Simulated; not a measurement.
# Random alloy of the tetragonal HfO2 with Si on Hf sites line, x = 0.0312 (96 atoms): relaxation and levels of theory

Which bonds does the relaxation leave, and how do the Kohn-Sham gap, forces and pressure change with k-mesh and functional?

Calculated with an electronic-structure code: Kohn-Sham DFT, PBE, PAW (set soft_2), plane waves; cutoff 420 eV, k-mesh 2×2×2, fermi-dirac smearing of 0.025 eV.

**The cell**

The cell holds 96 atoms: 31 Hf, 64 O and 1 Si. Its edges and angles: a = 10.132 Å, b = 10.132 Å, c = 10.437 Å, α = 90.0°, β = 90.0°, γ = 90.0°. It derives from HfO2 (tetragonal HfO2 with Si on Hf sites) and SiO2, repeated 2×2×2. Tetragonal HfO2 with Si on Hf sites: 96 atoms, 1 of 32 Hf sites given to Si at random, cell and internal coordinates interpolated linearly between the end members (Vegard's rule); not relaxed, displaced by a Gaussian of 0.02 Å. Lattice constants are starting values near those of PBE.

Cell and atoms were relaxed with PBE. The walk converged after 37 steps by the program's count, with a largest force component of 0.0343 eV/Å; it began at an r.m.s. force component of 0.51 eV/Å. The edges went from 10.132, 10.132, 10.437 to 10.373, 10.301, 10.739 Å, and the volume from 11.161 to 11.787 Å³ an atom (+5.6 %).

The input of the reference single point:

```yaml
crystal:
  lattice:
    - [10.37265, 0.03405, -0.03134]
    - [0.03405, 10.26469, 0.86275]
    - [-0.03228, 0.88874, 10.70237]
  atoms:
    - { symbol: Hf, position: [0.26294, 0.38897, 0.14187] }
    - { symbol: Hf, position: [0.22928, 0.11308, 0.35425] }
    - { symbol: O, position: [0.12698, 0.97289, 0.01199] }
    - { symbol: O, position: [0.1219, 0.97315, 0.26395] }
    [... 90 atom lines left out ...]
    - { symbol: O, position: [0.5877, 0.71931, 0.92576] }
    - { symbol: O, position: [0.66445, 0.718, 0.67513] }
kpoints:
  mp_grid: { grid: [2, 2, 2] }
hamiltonian:
  xc: pbe
scf:
  occupations: { method: fermi_dirac, width: 0.025 }
output:
  forces: true
  stress: true
  populations: true
  dos:
    method: { smearing: { sigma: 0.08 } }
    de: 0.05
    projected: { site_lists: { Hf: [Hf], O: [O], Si: [Si] } }
  eigenvalues: true
  write_density: true
  write_potential: true
  volumetric_format: npy
```

**Bonds after relaxation**

Bonds by pair of elements; cutoffs follow the first minimum of g(r), held within bounds set by covalent radii, and pairs that aren't listed don't count as bonded:

| pair A-B | cutoff (Å) | bonds | mean length (Å) | spread (Å) | shortest (Å) | B about A | A about B |
| --- | --- | --- | --- | --- | --- | --- | --- |
| O-Hf | 2.82 | 217 | 2.17 | 0.104 | 2.00 | 3.39 | 7 |
| O-Si | 2.16 | 5 | 1.80 | 0.049 | 1.73 | 0.078 | 5 |

How many atoms have how many bonded neighbours:

| element | mean | 3 | 4 | 5 | 7 |
| --- | --- | --- | --- | --- | --- |
| Hf | 7 | 0 | 0 | 0 | 31 |
| O | 3.47 | 34 | 30 | 0 | 0 |
| Si | 5 | 0 | 0 | 1 | 0 |

**Levels of theory**

Single points at the relaxed geometry:

| functional | k-mesh | Kohn-Sham gap (eV) | pressure (GPa) | r.m.s. force component (eV/Å) | SCF cycles | time |
| --- | --- | --- | --- | --- | --- | --- |
| PBE | 2×2×2 | 4.072 | 0.02 | 0.006 | 9 | 11 s |
| PBE | 3×3×2 | 4.072 | 0.02 | 0.006 | 9 | 15 s |
| PBE | 1×1×1 | 4.069 | 0.04 | 0.008 | 9 | 3.9 s |
| HSE06 | 1×1×1 | 5.667 | -5.54 | 0.089 | 21 | 61 s |
| r2SCAN | 2×2×2 | 4.570 | -5.54 | 0.048 | 10 | 18 s |
| PBEsol | 2×2×2 | 3.969 | -7.04 | 0.043 | 10 | 11 s |

The gap is that between the highest filled and lowest empty Kohn-Sham level on the run's k-points. Cutoffs: 420 eV for PBE, HSE06 and PBEsol; 500 eV for r2SCAN.

**Findings**

The relaxation changed a cell angle by 9.6°, the edge ratios by 1.2 % and moved atoms by 0.52 Å r.m.s., so the cell may have left the structure that it is named for. The Kohn-Sham gap is 4.07 eV with PBE on the 2×2×2 mesh and 4.07 eV on 3×3×2. On the 1×1×1 mesh HSE06 changes the gap by +1.60 eV against PBE. Carrying that shift over to the 3×3×2 mesh gives 4.07 + 1.60 = 5.67 eV, an estimate that takes the shift to be alike at all k-points. On the reference's mesh the gap changes with r2SCAN by +0.50 eV and PBEsol by -0.10 eV. Against the reference the pressure changes with r2SCAN by -5.6 GPa and PBEsol by -7.1 GPa; a negative change means a smaller volume than PBE would take. The denser mesh moves the energy by +0.0 meV/atom and the pressure by -0.00 GPa.

Limits: All single points share the geometry relaxed with PBE. One random arrangement of the atoms on their sites. Spin–orbit coupling is left out, which matters for the levels of the heavy elements. In some runs the program notes that the exchange threshold is loose for the stress and the SCF threshold is loose for the stress.

Wall times in the study that this comes from, which may hold more runs than are used here (Hf31SiO64, 96 atoms), all on 1 × NVIDIA H100 80GB HBM3 with 6 threads of AMD EPYC 7R13 (Zen 3), shared host:

| run | level | k-mesh | cutoff | wall time |
| --- | --- | --- | --- | --- |
| SCF | PBE | 2×2×2 | 420 eV | 7.8 s |
| cell relaxation | PBE | 2×2×2 | 420 eV | 2.7 min |
| SCF and DOS | PBE | 2×2×2 | 420 eV | 11 s |
| SCF and DOS | PBE | 3×3×2 | 420 eV | 15 s |
| SCF and DOS | PBE | 1×1×1 | 420 eV | 3.9 s |
| SCF and DOS | HSE06 | 1×1×1 | 420 eV | 61 s |
| SCF and DOS | r2SCAN | 2×2×2 | 500 eV | 18 s |
| SCF and DOS | PBEsol | 2×2×2 | 420 eV | 11 s |

[Logs are printed without paths, hosts, clocks, repeated set-up lines and the standing remarks that a program may print on its own settings, such as how far it seeks lower states.]

[Hosts, paths, dates, database ids (printed as entryN), source tags and the programs' standing remarks are cut or masked in the printed files.]
